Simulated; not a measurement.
# Al(111) slab, 5 layers: phonon inputs changed, part 2 of 2

Wanted: the effect of changed and faulty phonon settings on Al(111) slab, 5 layers.

DFT LDA, scalar-relativistic, plane waves, PAW.

So far, highest frequency on the path or at a solved wavevector (cm⁻¹): step 3 (response at finite wavevector) 351.

### Step 5. Test: a typed displacement of 0.01 Å

The change under test: a typed displacement of 0.01 Å. A short step drowns in force noise and a long one picks up anharmonic terms. Against the base run the input also has finite displacements, to which this key belongs, in place of linear response, in the unit cell.

input.yaml

```yaml
crystal:
  lattice:
    - [2.7659423349, 2.795e-06, 0.0]
    - [-1.382973588, 2.3953749299, 0.0]
    - [0.0, 0.0, 42.460003127]
  atoms:
    - { symbol: Al, position: [0.0, 0.0, 0.1523886527] }
    - { symbol: Al, position: [0.3333333333, 0.6666666667, 0.2077724959] }
    - { symbol: Al, position: [0.6666666667, 0.3333333333, 0.262953113] }
    - { symbol: Al, position: [0.0, 0.0, 0.3181337301] }
    - { symbol: Al, position: [0.3333333333, 0.6666666667, 0.3735175733] }
  periodic: [true, true, false]
kpoints:
  mp_grid: { grid: [12, 12, 1] }
hamiltonian:
  xc: lda
scf:
  occupations: { method: methfessel_paxton, width: 0.15 }
output:
  eigenvalues: true
phonons:
  method: fd
  supercell: [1, 1, 1]
  amplitude: 0.01
```

Command:

```console
dft run input.yaml --threads 8 --pin off --max-ram 14336MiB --backend cpu --events-out ev --progress --plain --runs-dir out
```

Numbers of over 12 decimals in the logs are rounded to 6 here.

Output:

```text
[...]
Crystal: 5 atoms, lattice volume = 281.318 Å³
Basis set: ecut = 420 eV, 5493 PW (Γ)
Bands: 13, of which v1, the nominal top of the filled ones, is band 8 counted from 1 (7 counted from 0)
Symmetry: 12 space group operations
k-points: 19 of 144
[...]
SCF iter   1: F=—  HF=-2563.620716 eV  |F-HF|=—  |Δ(HF+E_count)|=         —  Δρ=2.47e-3  dr2=2.36e-1  ethr=1.77e-3  ⟨swp⟩=11.8  Hψ=2657  notcnv=0
[...]
SCF iter   8: F=-2563.605423 eV  HF=-2563.605423 eV  |F-HF|=1.91e-11  |Δ(HF+E_count)|=   4.39e-9  S|Δr|=    0.00e0  Δρ=1.09e-7  dr2=5.48e-11  ethr=6.67e-12  ⟨swp⟩=15.4  Hψ=1954  notcnv=0
SCF 1 converged in 8 iterations: F = -2563.605423 eV  dr2 = 5.48e-11
[...]
Symmetry: 6 space group operations
k-points: 19 of 144 (time reversal used)
[...]
iter 1 solved again at ethr=6.06e-6 eV; its pass at ethr=3.10e-3 eV (dr2=9.09e-4 eV) is discarded
[...]
SCF iter   8: F=-2563.605179 eV  HF=-2563.605179 eV  |F-HF|=2.73e-12  |Δ(HF+E_count)|=  2.73e-12  S|Δr|=    0.00e0  Δρ=3.24e-8  dr2=1.29e-11  ethr=1.00e-12  ⟨swp⟩=4.6  Hψ=1029  notcnv=0
SCF 2 converged in 8 iterations: F = -2563.605179 eV  dr2 = 1.29e-11
[...]
SCF iter   5: F=-2563.605180 eV  HF=-2563.605180 eV  |F-HF|=1.59e-11  |Δ(HF+E_count)|=  1.32e-11  S|Δr|=    0.00e0  Δρ=1.16e-8  dr2=2.33e-12  ethr=1.00e-12  ⟨swp⟩=5.9  Hψ=995  notcnv=0
SCF 3 converged in 5 iterations: F = -2563.605180 eV  dr2 = 2.33e-12
Symmetry: 2 space group operations
k-points: 43 of 144 (time reversal used)
[...]
SCF iter   4: F=-2563.605368 eV  HF=-2563.605368 eV  |F-HF|=5.60e-10  |Δ(HF+E_count)|=   4.31e-8  S|Δr|=    0.00e0  Δρ=2.44e-7  dr2=7.89e-11  ethr=1.00e-12  ⟨swp⟩=6.1  Hψ=3564  notcnv=0
SCF 4 converged in 4 iterations: F = -2563.605368 eV  dr2 = 7.89e-11
[...]
SCF iter   7: F=-2563.605359 eV  HF=-2563.605359 eV  |F-HF|=5.82e-11  |Δ(HF+E_count)|=  6.23e-10  S|Δr|=    0.00e0  Δρ=5.99e-8  dr2=9.75e-11  ethr=1.00e-12  ⟨swp⟩=7.0  Hψ=2609  notcnv=0
SCF 5 converged in 7 iterations: F = -2563.605359 eV  dr2 = 9.75e-11
[...]
SCF iter   5: F=-2563.605364 eV  HF=-2563.605364 eV  |F-HF|=3.18e-12  |Δ(HF+E_count)|=  4.55e-12  S|Δr|=    0.00e0  Δρ=2.13e-8  dr2=7.49e-12  ethr=1.00e-12  ⟨swp⟩=4.0  Hψ=2198  notcnv=0
SCF 6 converged in 5 iterations: F = -2563.605364 eV  dr2 = 7.49e-12
[...]
SCF iter   8: F=-2563.605310 eV  HF=-2563.605310 eV  |F-HF|=9.55e-12  |Δ(HF+E_count)|=  1.28e-10  S|Δr|=    0.00e0  Δρ=2.02e-8  dr2=4.22e-12  ethr=1.00e-12  ⟨swp⟩=6.1  Hψ=2354  notcnv=0
SCF 7 converged in 8 iterations: F = -2563.605310 eV  dr2 = 4.22e-12
[...]
SCF iter   4: F=-2563.605300 eV  HF=-2563.605300 eV  |F-HF|=5.32e-11  |Δ(HF+E_count)|=  1.11e-10  S|Δr|=    0.00e0  Δρ=6.25e-8  dr2=8.40e-11  ethr=1.00e-12  ⟨swp⟩=7.1  Hψ=2654  notcnv=0
SCF 8 converged in 4 iterations: F = -2563.605300 eV  dr2 = 8.40e-11
SCF converged after 8 iterations
[...]
Free energy (F): -2563.605423 eV
[...]
Internal energy: -2563.603612 eV  (E = F + TS)
E sigma→0 (E₀):  -2563.604970 eV
Entropy (-TS):   -0.001812 eV (-0.362 meV/atom)
Fermi energy:    -4.145909 eV
[...]
--- Forces (eV/Å), atoms counted from 1 ---
  atom   1  Al    -0.00000000    -0.00000000    -0.00012393
  atom   2  Al    -0.00000000    -0.00000000    -0.00095894
  atom   3  Al     0.00000000     0.00000000     0.00000000
  atom   4  Al     0.00000000     0.00000000     0.00095894
  atom   5  Al     0.00000000     0.00000000     0.00012393
  max |Σ_I F_I| component: 2.31e-18 eV/Å
--- Band table (eV; the first three rows and the last of 19) ---
  k-point 0: bands = [... 4 lower, -10.3197, -8.1769, -5.8092, -3.4356, -1.4580 (-1.4581°), -0.3510 (-0.3623°), 0.2309, 0.6860, ... 1 higher]
  k-point 1: bands = [... 4 lower, -10.1447, -8.0101, -5.6428, -3.2713, -1.2912 (-1.2913°), -0.1767 (-0.1876°), 0.4065, 0.8622, ... 1 higher]
  k-point 2: bands = [... 4 lower, -9.6224, -7.5103, -5.1478, -2.7901, -0.8151 (-0.8151°), 0.3266 (0.3180°), 0.9035 (0.7251°?), 1.3440, ... 1 higher]
  k-point 18: bands = [... 4 lower, -6.5124, -6.5124, -5.7493, -5.7493, -5.2512, -4.5476, -3.3360, -3.3360, ... 1 higher]
  ° read free of the cell's end (the report's vacuum.weakly_bound_levels)
  °? not known for the slab's own: over its row's bound_up_to_ev there, or no deeper under its free states than its continued_xc_part_ev in size
--- Phonons: 7 displaced members + reference (amplitude 0.01 Å, Σ member SCF iterations 41) ---
  symmetry images taken by loose's conditions (phonons.symmetry_images: auto; settled by the asymmetry read); asymmetry of the core-correction force 5.7e-7 eV/Å at the most on a site, 1.7e-6 eV/Å summed over every site of the supercell
  ASR residual: 3.805e-3 → 0.000e0 eV/Å²; symmetrization residual: 1.264e-4 eV/Å²
  largest component of a force at the reference: 9.6e-4 eV/Å
  ASR residual per site (eV/Å²): 1.65e-3 3.80e-3 1.22e-3 3.80e-3 1.65e-3
[...]
zero-point energy: 0.113882 eV/cell   skipped modes (ω ≤ 0): 3   left out of the sums: 2.96e-4 of the cell's modes: C_V's classical limit lies that fraction below 3 k_B per atom; for a crystal, a wire or a layer, F and S can be off by more, and a phonons.interpolated_qmesh denser along its periods is the remedy for the sampling
```

Elapsed: 8.5 s, on 8 threads of Intel Xeon Platinum 8488C (Sapphire Rapids), shared host; peak memory 0.7 GiB.

Numbers from this step:

| Item | Value |
| --- | --- |
| sum-rule residual before enforcement | 0.003805 eV/Å² |
| lowest optical zone-centre mode | 43.31 cm⁻¹ |

Patterns of degenerate modes are one choice out of their space. Modes at Γ:

```csv
mode,frequency (cm⁻¹),symmetry
1,0.0,acoustic
2,0.0,acoustic
3,0.0,acoustic
4,43.3,Eg
5,43.3,Eg
6,86.3,Eu
7,86.3,Eu
8,115.1,Eg
9,115.1,Eg
10,116.2,A1g
11,133.0,Eu
12,133.0,Eu
13,185.0,A2u
14,266.1,A1g
15,299.9,A2u
```

With finite displacements and a typed displacement of 0.01 Å in place of linear response, the modes at Γ move by less than 0.1 cm⁻¹.

### Step 6. Summary of results

| Property | Result |
| --- | --- |
| highest optical mode at the zone centre (no LO-TO term), base | 300 cm⁻¹ |
| lowest optical zone-centre mode, base | 43.3 cm⁻¹ |
| highest optical mode at the zone centre (no LO-TO term), a typed displacement of 0.01 Å | 300 cm⁻¹ |
| lowest optical zone-centre mode, a typed displacement of 0.01 Å | 43.3 cm⁻¹ |

**Reading.** With Raman on, field off the run was refused at the start: Raman tensors without the field response. With finite displacements and a typed displacement of 0.01 Å in place of linear response, the modes at Γ move by less than 0.1 cm⁻¹. The q mesh stands for a supercell only 8.3 Å across, so branches between the solved wavevectors are rough. With no gap, or one that is small against the smearing, the frequencies hang on the k mesh and the smearing, most of all near Kohn anomalies. In a sheet or slab the interpolated bending branch near Γ is rough, since the rotational sum rule isn't imposed. The starting cell was built on a prototype and not taken from a measurement. These are harmonic frequencies at zero temperature: anharmonic shifts, linewidths and thermal expansion are left out.

[Logs are printed without paths, hosts, clocks, repeated set-up lines and the standing remarks that a program may print on its own settings, such as how far it seeks lower states.]

[Hosts, paths, dates, database ids (printed as entryN), source tags and the programs' standing remarks are cut or masked in the printed files.]
